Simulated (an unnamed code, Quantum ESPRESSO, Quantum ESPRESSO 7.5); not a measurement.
# From contact to tunnelling: vacuum gaps between two Mo(100) faces

Wanted: T at the Fermi level along a series, and its decay constant, for vacuum gaps between two Mo(100) faces.

Calculated with Quantum ESPRESSO 7.5; plane-wave DFT, PBE, PseudoDojo norm-conserving pseudopotentials (cross-check by the unnamed code with PAW datasets).

Most raw output is cut from this account.

### 1. Starting point

The cell holds 20 atoms: 20 Mo. Cell: a = 3.160 Å, b = 3.160 Å, c = 34.520 Å, α = 90.0°, β = 90.0°, γ = 90.0°. It derives from Mo. Regions: left lead, 10 atoms (10 Mo); right lead, 10 atoms (10 Mo). The structure is stacked along c, and the current runs across the ab planes.

### 2. Ground state, 4.5 Å

One periodic cell holds a stretch of lead, the junction and more lead; the atoms stay as built.

j0.scf.in reads:

```
&control
  prefix = 'j0.scf'
  outdir = './out'
  pseudo_dir = './pseudo'
  calculation = 'scf'
  tprnfor = .true.
/
&system
  ibrav = 0
  nat = 20
  ntyp = 1
  ecutwfc = 72
  ecutrho = 288
  occupations = 'smearing'
  smearing = 'mv'
  degauss = 0.01
/
&electrons
  conv_thr = 1e-07
  mixing_beta = 0.25
  electron_maxstep = 120
  mixing_mode = 'local-TF'
/
ATOMIC_SPECIES
  Mo  95.9500  Mo.dojo-sr-pbe-0.4.1-standard.upf
CELL_PARAMETERS angstrom
  3.16000000000000 0.00000000000000 0.00000000000000
  0.00000000000000 3.16000000000000 0.00000000000000
  0.00000000000000 0.00000000000000 34.52000000000000
ATOMIC_POSITIONS crystal
  Mo  0.000000000000 0.000000000000 0.000000000000
  Mo  0.500000000000 0.500000000000 0.045770567787
  Mo  0.000000000000 0.000000000000 0.091541135574
  Mo  0.500000000000 0.500000000000 0.137311703360
  Mo  0.000000000000 0.000000000000 0.183082271147
  Mo  0.500000000000 0.500000000000 0.228852838934
  Mo  0.000000000000 0.000000000000 0.274623406721
  Mo  0.500000000000 0.500000000000 0.320393974508
  Mo  0.000000000000 0.000000000000 0.366164542294
  Mo  0.500000000000 0.500000000000 0.411935110081
  Mo  0.000000000000 0.000000000000 0.542294322132
  Mo  0.500000000000 0.500000000000 0.588064889919
  Mo  0.000000000000 0.000000000000 0.633835457706
  Mo  0.500000000000 0.500000000000 0.679606025492
  Mo  0.000000000000 0.000000000000 0.725376593279
  Mo  0.500000000000 0.500000000000 0.771147161066
  Mo  0.000000000000 0.000000000000 0.816917728853
  Mo  0.500000000000 0.500000000000 0.862688296640
  Mo  0.000000000000 0.000000000000 0.908458864426
  Mo  0.500000000000 0.500000000000 0.954229432213
K_POINTS automatic
  8 8 1 0 0 0
```

Run with:

```bash
> OMP_NUM_THREADS=1 mpirun -n 4 pw.x -nk 4 -in j0.scf.in > j0.scf.out
```

This step gave:

```
free energy  : -38243.1889 eV
Fermi energy : 19.00 eV
```

The run needed 20 iterations to bring the estimated error under 1e-07 Ry; the largest force on any atom, held or free, is 1.21 eV/Å.

### 3. The open system, 4.5 Å

prefixt takes both regions from one run: the lead from 0 to bdl, the scattering region from bdl to bds (units of alat). ikind = 1 puts the same lead on both sides. The program's T_tot counts both spins in a run without spin; the tables below give T per spin.

j0.cond.in reads:

```
&inputcond
  outdir = './out'
  prefixt = 'j0.scf'
  tran_file = 'j0.cond.dat'
  bdl = 2.0000000000
  bds = 10.9240506329
  ikind = 1
  ewind = 4.0
  epsproj = 1e-05
  nz1 = 7
  energy0 = 0.4
  denergy = -0.4
/
15
  0.00000000 0.00000000 0.01562500
  0.00000000 0.12500000 0.06250000
  0.00000000 0.25000000 0.06250000
  0.00000000 0.37500000 0.06250000
  0.00000000 0.50000000 0.03125000
  0.12500000 0.12500000 0.06250000
  0.12500000 0.25000000 0.12500000
  0.12500000 0.37500000 0.12500000
  0.12500000 0.50000000 0.06250000
  0.25000000 0.25000000 0.06250000
  0.25000000 0.37500000 0.12500000
  0.25000000 0.50000000 0.06250000
  0.37500000 0.37500000 0.06250000
  0.37500000 0.50000000 0.06250000
  0.50000000 0.50000000 0.01562500
3
```

Run with:

```bash
> OMP_NUM_THREADS=1 mpirun -n 4 pwcond.x -in j0.cond.in > j0.cond.out
```

This step gave:

| Property | Result |
| --- | --- |
| lead channels at the Fermi level, one spin | 1.781 |
| transmission at the Fermi level, one spin | 0.2749 |
| conductance | 0.2749 G₀ |

Per spin; mean over the k mesh across the current. The open channels, zone mean by energy, zero at the Fermi level:

```csv
energy (eV),"open channels, zone mean"
-0.400,1.53
0.000,1.78
0.400,2.16
```

Per spin; mean over the k mesh across the current. Transmission, zone mean against energy, zero at the Fermi level:

```csv
energy (eV),"transmission, zone mean"
-0.400,0.185
0.000,0.275
0.400,0.288
```

At 0.000 eV; k in fractions of b1, b2. Transmission by k point:

```csv
k1,k2,weight,t,channels
0,0,0.01562,0.001467,4
0,0.125,0.0625,0.6315,4
0,0.25,0.0625,1.95e-4,2
0,0.375,0.0625,0.4418,5
0,0.5,0.03125,0.2773,4
0.125,0.125,0.0625,0.6795,2
0.125,0.25,0.125,0.1527,2
0.125,0.375,0.125,0.8587,1
0.125,0.5,0.0625,0.474,4
0.25,0.25,0.0625,0,0
0.25,0.375,0.125,0,0
0.25,0.5,0.0625,0,0
0.375,0.375,0.0625,0,0
0.375,0.5,0.0625,0.006278,2
0.5,0.5,0.01562,0.01439,2
```

The run is unpolarised; a magnetic state was not tried, may lie lower and would change T.

### 4. Cross-check with the unnamed code, 4.5 Å

A second code with its own PAW datasets, on the same atoms.

Level of this step: plane-wave DFT, PBE, unnamed-code PAW (unnamed code).

input.yaml reads:

```yaml
crystal:
  lattice:
    - [3.16, 0.0, 0.0]
    - [0.0, 3.16, 0.0]
    - [0.0, 0.0, 34.52]
  atoms:
    - { symbol: Mo, position: [0.0, 0.0, 0.0] }
    - { symbol: Mo, position: [0.5, 0.5, 0.0457705678] }
    - { symbol: Mo, position: [0.0, 0.0, 0.0915411356] }
    - { symbol: Mo, position: [0.5, 0.5, 0.1373117034] }
    - { symbol: Mo, position: [0.0, 0.0, 0.1830822711] }
    - { symbol: Mo, position: [0.5, 0.5, 0.2288528389] }
    - { symbol: Mo, position: [0.0, 0.0, 0.2746234067] }
    - { symbol: Mo, position: [0.5, 0.5, 0.3203939745] }
    - { symbol: Mo, position: [0.0, 0.0, 0.3661645423] }
    - { symbol: Mo, position: [0.5, 0.5, 0.4119351101] }
    - { symbol: Mo, position: [0.0, 0.0, 0.5422943221] }
    - { symbol: Mo, position: [0.5, 0.5, 0.5880648899] }
    - { symbol: Mo, position: [0.0, 0.0, 0.6338354577] }
    - { symbol: Mo, position: [0.5, 0.5, 0.6796060255] }
    - { symbol: Mo, position: [0.0, 0.0, 0.7253765933] }
    - { symbol: Mo, position: [0.5, 0.5, 0.7711471611] }
    - { symbol: Mo, position: [0.0, 0.0, 0.8169177289] }
    - { symbol: Mo, position: [0.5, 0.5, 0.8626882966] }
    - { symbol: Mo, position: [0.0, 0.0, 0.9084588644] }
    - { symbol: Mo, position: [0.5, 0.5, 0.9542294322] }
kpoints:
  mp_grid: { grid: [8, 8, 1] }
hamiltonian:
  xc: pbe
scf:
  occupations: { method: fermi_dirac, width: 0.1 }
  convergence: { dr2_threshold: 1.0e-08 }
output:
  transmission: { leads: [[0, 2]], e_range: [-0.4, 0.4], de: 0.4, kmesh: [8, 8] }
  write_potential: true
  write_density: true
  volumetric_format: npy
  elf: true
```

Run with:

```bash
> dft run input.yaml --threads 4 --pin off --max-ram 10240MiB --backend cpu --events-out ev --progress --plain --runs-dir out
```

It took 25 s on 4 threads; peak memory 1.6 GiB; 90 s of CPU time.

Read from the output:

- free energy: -99116.5548 eV
- energy at zero smearing: -99116.2857 eV
- smearing term TS: 0.5384 eV
- Fermi energy: 18.77 eV
- symmetry operations: 16
- transmission at the Fermi level, one spin: 0.2256
- step of the lead's Hamiltonian over a period: 7.2 meV

Per spin; mean over the k mesh across the current. Table of transmission, zone mean by energy, zero at the Fermi level:

```csv
energy (eV),"transmission, zone mean"
-0.400,0.257
0.000,0.226
0.400,0.320
```

Per spin; mean over the k mesh across the current. Table of open channels, zone mean by energy, zero at the Fermi level:

```csv
energy (eV),"open channels, zone mean"
-0.400,1.53
0.000,1.78
0.400,2.16
```

Valence density in the ca plane at fractional y = 0.000, with atoms of Mo within 0.2 Å of it. It is the smooth field of the valence electrons, not physical close to the nuclei.

Ten even steps from '0' (0.0 e/Å³) to '9' (6.5 e/Å³), each cell a mean:
```
99510001698400000000000027983000038962000159
33200000233100000000000002431000013320000013
00000000000000000000000000000000000000000000
00000000000000000000000000000000000000000000
00000000000000000000000000000000000000000000
11000000111000000000000001110000001110000001
66410001476200000000000015752000026741000036
99610002799510000000000038993000049972000169
```
Columns run along c (16.0 Å, from fractional 0.27 to 0.73 of the cell), rows up along a (3.2 Å). Atoms in or near the plane, at fractional coordinates: Mo at (0.27, 0.00), Mo at (0.37, 0.00), Mo at (0.54, 0.00), Mo at (0.63, 0.00), Mo at (0.73, 0.00).

Electrostatic potential energy in the ca plane at fractional y = 0.000, with atoms of Mo within 0.2 Å of it. With pseudopotentials it is smooth inside the atoms' cores, unlike the true potential.

Ten even steps from '0' (-63 eV) to '9' (23 eV), each cell a mean:
```
00269996200479999999999851015899841026899730
44689998644789999999999975457999974458999864
88899999888999999999999998889999998889999988
99999999999999999999999999999999999999999999
99999999999999999999999999999999999999999999
66799998766899999999999987678999987678999986
22479997412589999999999863136899852137999742
00269986100379999999999841004899730015899620
```
Columns run along c (16.0 Å, from fractional 0.27 to 0.73 of the cell; values clipped at the 3rd and 97th percentile), rows up along a (3.2 Å). Atoms in or near the plane, at fractional coordinates: Mo at (0.27, 0.00), Mo at (0.37, 0.00), Mo at (0.54, 0.00), Mo at (0.63, 0.00), Mo at (0.73, 0.00).

The unnamed code finds T = 0.226 against pwcond's 0.275.

### 5. Ground state, 5.5 Å

Level of this step: plane-wave DFT, PBE, PseudoDojo norm-conserving pseudopotentials (Quantum ESPRESSO 7.5).

j1.scf.in reads:

```
&control
  prefix = 'j1.scf'
  outdir = './out'
  pseudo_dir = './pseudo'
  calculation = 'scf'
  tprnfor = .true.
/
&system
  ibrav = 0
  nat = 20
  ntyp = 1
  ecutwfc = 72
  ecutrho = 288
  occupations = 'smearing'
  smearing = 'mv'
  degauss = 0.01
/
&electrons
  conv_thr = 1e-07
  mixing_beta = 0.25
  electron_maxstep = 120
  mixing_mode = 'local-TF'
/
ATOMIC_SPECIES
  Mo  95.9500  Mo.dojo-sr-pbe-0.4.1-standard.upf
CELL_PARAMETERS angstrom
  3.16000000000000 0.00000000000000 0.00000000000000
  0.00000000000000 3.16000000000000 0.00000000000000
  0.00000000000000 0.00000000000000 35.52000000000000
ATOMIC_POSITIONS crystal
  Mo  0.000000000000 0.000000000000 0.000000000000
  Mo  0.500000000000 0.500000000000 0.044481981982
  Mo  0.000000000000 0.000000000000 0.088963963964
  Mo  0.500000000000 0.500000000000 0.133445945946
  Mo  0.000000000000 0.000000000000 0.177927927928
  Mo  0.500000000000 0.500000000000 0.222409909910
  Mo  0.000000000000 0.000000000000 0.266891891892
  Mo  0.500000000000 0.500000000000 0.311373873874
  Mo  0.000000000000 0.000000000000 0.355855855856
  Mo  0.500000000000 0.500000000000 0.400337837838
  Mo  0.000000000000 0.000000000000 0.555180180180
  Mo  0.500000000000 0.500000000000 0.599662162162
  Mo  0.000000000000 0.000000000000 0.644144144144
  Mo  0.500000000000 0.500000000000 0.688626126126
  Mo  0.000000000000 0.000000000000 0.733108108108
  Mo  0.500000000000 0.500000000000 0.777590090090
  Mo  0.000000000000 0.000000000000 0.822072072072
  Mo  0.500000000000 0.500000000000 0.866554054054
  Mo  0.000000000000 0.000000000000 0.911036036036
  Mo  0.500000000000 0.500000000000 0.955518018018
K_POINTS automatic
  8 8 1 0 0 0
```

Run with:

```bash
> OMP_NUM_THREADS=1 mpirun -n 4 pw.x -nk 4 -in j1.scf.in > j1.scf.out
```

Numbers from this step:

```
free energy  : -38242.9729 eV
Fermi energy : 18.36 eV
```

### 6. Transmission with pwcond.x, 5.5 Å

j1.cond.in, as its differences from the input of step 3:

```diff
@@ -2,6 +2,6 @@
   outdir = './out'
-  prefixt = 'j0.scf'
-  tran_file = 'j0.cond.dat'
+  prefixt = 'j1.scf'
+  tran_file = 'j1.cond.dat'
   bdl = 2.0000000000
-  bds = 10.9240506329
+  bds = 11.2405063291
   ikind = 1
```

Run with:

```bash
> OMP_NUM_THREADS=1 mpirun -n 4 pwcond.x -in j1.cond.in > j1.cond.out
```

This step gave:

* transmission at the Fermi level, one spin: 0.1465
* conductance: 0.1465 G₀

Per spin; mean over the k mesh across the current. Transmission, zone mean against energy, zero at the Fermi level:

```csv
energy (eV),"transmission, zone mean"
-0.400,0.122
0.000,0.146
0.400,0.228
```

The run is unpolarised; a magnetic state was not tried, may lie lower and would change T.

T goes from 0.275 to 0.146, a factor of 1.9.

### 7. The same in the unnamed code, 5.5 Å

Level of this step: plane-wave DFT, PBE, unnamed-code PAW (unnamed code).

input.yaml, the sections that differ from step 4:

```yaml
crystal:
  lattice:
    - [3.16, 0.0, 0.0]
    - [0.0, 3.16, 0.0]
    - [0.0, 0.0, 35.52]
  atoms:
    - { symbol: Mo, position: [0.0, 0.0, 0.0] }
    - { symbol: Mo, position: [0.5, 0.5, 0.044481982] }
    - { symbol: Mo, position: [0.0, 0.0, 0.088963964] }
    - { symbol: Mo, position: [0.5, 0.5, 0.1334459459] }
    - { symbol: Mo, position: [0.0, 0.0, 0.1779279279] }
    - { symbol: Mo, position: [0.5, 0.5, 0.2224099099] }
    - { symbol: Mo, position: [0.0, 0.0, 0.2668918919] }
    - { symbol: Mo, position: [0.5, 0.5, 0.3113738739] }
    - { symbol: Mo, position: [0.0, 0.0, 0.3558558559] }
    - { symbol: Mo, position: [0.5, 0.5, 0.4003378378] }
    - { symbol: Mo, position: [0.0, 0.0, 0.5551801802] }
    - { symbol: Mo, position: [0.5, 0.5, 0.5996621622] }
    - { symbol: Mo, position: [0.0, 0.0, 0.6441441441] }
    - { symbol: Mo, position: [0.5, 0.5, 0.6886261261] }
    - { symbol: Mo, position: [0.0, 0.0, 0.7331081081] }
    - { symbol: Mo, position: [0.5, 0.5, 0.7775900901] }
    - { symbol: Mo, position: [0.0, 0.0, 0.8220720721] }
    - { symbol: Mo, position: [0.5, 0.5, 0.8665540541] }
    - { symbol: Mo, position: [0.0, 0.0, 0.911036036] }
    - { symbol: Mo, position: [0.5, 0.5, 0.955518018] }
# kpoints, hamiltonian, scf, output: as in step 4
```

Run with:

```bash
> dft run input.yaml --threads 4 --pin off --max-ram 10240MiB --backend cpu --events-out ev --progress --plain --runs-dir out
```

It took 25 s on 4 threads; peak memory 1.7 GiB; 91 s of CPU time.

This step gave:

| Property | Result |
| --- | --- |
| free energy | -99116.3430 eV |
| energy at zero smearing | -99116.0735 eV |
| smearing term TS | 0.5390 eV |
| Fermi energy | 18.14 eV |
| transmission at the Fermi level, one spin | 0.1447 |

Per spin; mean over the k mesh across the current. The transmission, zone mean by energy, zero at the Fermi level:

```csv
energy (eV),"transmission, zone mean"
-0.400,0.0581
0.000,0.145
0.400,0.209
```

The unnamed code finds T = 0.145 against pwcond's 0.146.

### 8. Self-consistent run, 6.5 Å

Level of this step: plane-wave DFT, PBE, PseudoDojo norm-conserving pseudopotentials (Quantum ESPRESSO 7.5).

j2.scf.in reads:

```
&control
  prefix = 'j2.scf'
  outdir = './out'
  pseudo_dir = './pseudo'
  calculation = 'scf'
  tprnfor = .true.
/
&system
  ibrav = 0
  nat = 20
  ntyp = 1
  ecutwfc = 72
  ecutrho = 288
  occupations = 'smearing'
  smearing = 'mv'
  degauss = 0.01
/
&electrons
  conv_thr = 1e-07
  mixing_beta = 0.25
  electron_maxstep = 120
  mixing_mode = 'local-TF'
/
ATOMIC_SPECIES
  Mo  95.9500  Mo.dojo-sr-pbe-0.4.1-standard.upf
CELL_PARAMETERS angstrom
  3.16000000000000 0.00000000000000 0.00000000000000
  0.00000000000000 3.16000000000000 0.00000000000000
  0.00000000000000 0.00000000000000 36.52000000000000
ATOMIC_POSITIONS crystal
  Mo  0.000000000000 0.000000000000 0.000000000000
  Mo  0.500000000000 0.500000000000 0.043263964951
  Mo  0.000000000000 0.000000000000 0.086527929901
  Mo  0.500000000000 0.500000000000 0.129791894852
  Mo  0.000000000000 0.000000000000 0.173055859803
  Mo  0.500000000000 0.500000000000 0.216319824754
  Mo  0.000000000000 0.000000000000 0.259583789704
  Mo  0.500000000000 0.500000000000 0.302847754655
  Mo  0.000000000000 0.000000000000 0.346111719606
  Mo  0.500000000000 0.500000000000 0.389375684556
  Mo  0.000000000000 0.000000000000 0.567360350493
  Mo  0.500000000000 0.500000000000 0.610624315444
  Mo  0.000000000000 0.000000000000 0.653888280394
  Mo  0.500000000000 0.500000000000 0.697152245345
  Mo  0.000000000000 0.000000000000 0.740416210296
  Mo  0.500000000000 0.500000000000 0.783680175246
  Mo  0.000000000000 0.000000000000 0.826944140197
  Mo  0.500000000000 0.500000000000 0.870208105148
  Mo  0.000000000000 0.000000000000 0.913472070099
  Mo  0.500000000000 0.500000000000 0.956736035049
K_POINTS automatic
  8 8 1 0 0 0
```

Run with:

```bash
> OMP_NUM_THREADS=1 mpirun -n 4 pw.x -nk 4 -in j2.scf.in > j2.scf.out
```

This step gave:

```
free energy  : -38242.9111 eV
Fermi energy : 17.76 eV
```

### 9. The open system, 6.5 Å

j2.cond.in, as its differences from the input of step 6:

```diff
@@ -2,6 +2,6 @@
   outdir = './out'
-  prefixt = 'j1.scf'
-  tran_file = 'j1.cond.dat'
+  prefixt = 'j2.scf'
+  tran_file = 'j2.cond.dat'
   bdl = 2.0000000000
-  bds = 11.2405063291
+  bds = 11.5569620253
   ikind = 1
```

Run with:

```bash
> OMP_NUM_THREADS=1 mpirun -n 4 pwcond.x -in j2.cond.in > j2.cond.out
```

Numbers from this step:

```
transmission at the Fermi level, one spin : 0.06970
conductance                               : 0.06970 G₀
```

Per spin; mean over the k mesh across the current. Table of transmission, zone mean by energy, zero at the Fermi level:

```csv
energy (eV),"transmission, zone mean"
-0.400,0.0120
0.000,0.0697
0.400,0.129
```

At 0.000 eV; k in fractions of b1, b2. Transmission by k point:

```csv
k1,k2,weight,t,channels
0,0,0.01562,4.00e-7,4
0,0.125,0.0625,0.6555,4
0,0.25,0.0625,5.00e-8,2
0,0.375,0.0625,0.0108,5
0,0.5,0.03125,0.002724,4
0.125,0.125,0.0625,0.4212,2
0.125,0.25,0.125,0.005646,2
0.125,0.375,0.125,0.00525,1
0.125,0.5,0.0625,0.004654,4
0.25,0.25,0.0625,0,0
0.25,0.375,0.125,0,0
0.25,0.5,0.0625,0,0
0.375,0.375,0.0625,0,0
0.375,0.5,0.0625,2.12e-5,2
0.5,0.5,0.01562,3.04e-5,2
```

The run is unpolarised; a magnetic state was not tried, may lie lower and would change T.

T goes from 0.146 to 0.0697, a factor of 2.1.

### 10. Cross-check with the unnamed code, 6.5 Å

Level of this step: plane-wave DFT, PBE, unnamed-code PAW (unnamed code).

input.yaml, the sections that differ from step 7:

```yaml
crystal:
  lattice:
    - [3.16, 0.0, 0.0]
    - [0.0, 3.16, 0.0]
    - [0.0, 0.0, 36.52]
  atoms:
    - { symbol: Mo, position: [0.0, 0.0, 0.0] }
    - { symbol: Mo, position: [0.5, 0.5, 0.043263965] }
    - { symbol: Mo, position: [0.0, 0.0, 0.0865279299] }
    - { symbol: Mo, position: [0.5, 0.5, 0.1297918949] }
    - { symbol: Mo, position: [0.0, 0.0, 0.1730558598] }
    - { symbol: Mo, position: [0.5, 0.5, 0.2163198248] }
    - { symbol: Mo, position: [0.0, 0.0, 0.2595837897] }
    - { symbol: Mo, position: [0.5, 0.5, 0.3028477547] }
    - { symbol: Mo, position: [0.0, 0.0, 0.3461117196] }
    - { symbol: Mo, position: [0.5, 0.5, 0.3893756846] }
    - { symbol: Mo, position: [0.0, 0.0, 0.5673603505] }
    - { symbol: Mo, position: [0.5, 0.5, 0.6106243154] }
    - { symbol: Mo, position: [0.0, 0.0, 0.6538882804] }
    - { symbol: Mo, position: [0.5, 0.5, 0.6971522453] }
    - { symbol: Mo, position: [0.0, 0.0, 0.7404162103] }
    - { symbol: Mo, position: [0.5, 0.5, 0.7836801752] }
    - { symbol: Mo, position: [0.0, 0.0, 0.8269441402] }
    - { symbol: Mo, position: [0.5, 0.5, 0.8702081051] }
    - { symbol: Mo, position: [0.0, 0.0, 0.9134720701] }
    - { symbol: Mo, position: [0.5, 0.5, 0.956736035] }
# kpoints, hamiltonian, scf, output: as in step 7
```

Run with:

```bash
> dft run input.yaml --threads 4 --pin off --max-ram 10240MiB --backend cpu --events-out ev --progress --plain --runs-dir out
```

The job ended after 27 s (4 threads; peak memory 1.7 GiB).

Read from the output:

| Property | Result |
| --- | --- |
| free energy | -99116.2838 eV |
| energy at zero smearing | -99116.0123 eV |
| smearing term TS | 0.5431 eV |
| Fermi energy | 17.55 eV |
| transmission at the Fermi level, one spin | 0.07014 |
| step of the lead's Hamiltonian over a period | 7 meV |

Per spin; mean over the k mesh across the current. The transmission, zone mean by energy, zero at the Fermi level:

```csv
energy (eV),"transmission, zone mean"
-0.400,0.00857
0.000,0.0701
0.400,0.123
```

The unnamed code finds T = 0.0701 against pwcond's 0.0697.

[end of part 1 of 2]

[Logs are printed without paths, hosts, clocks, repeated set-up lines and the standing remarks that a program may print on its own settings, such as how far it seeks lower states.]

[Hosts, paths, dates, database ids (printed as entryN), source tags and the programs' standing remarks are cut or masked in the printed files.]

[Maps of the electrostatic potential energy from the unnamed code leave out the sawtooth potential of an applied field or a dipole correction, so their vacuum need not be flat; planar profiles and work functions include it.]
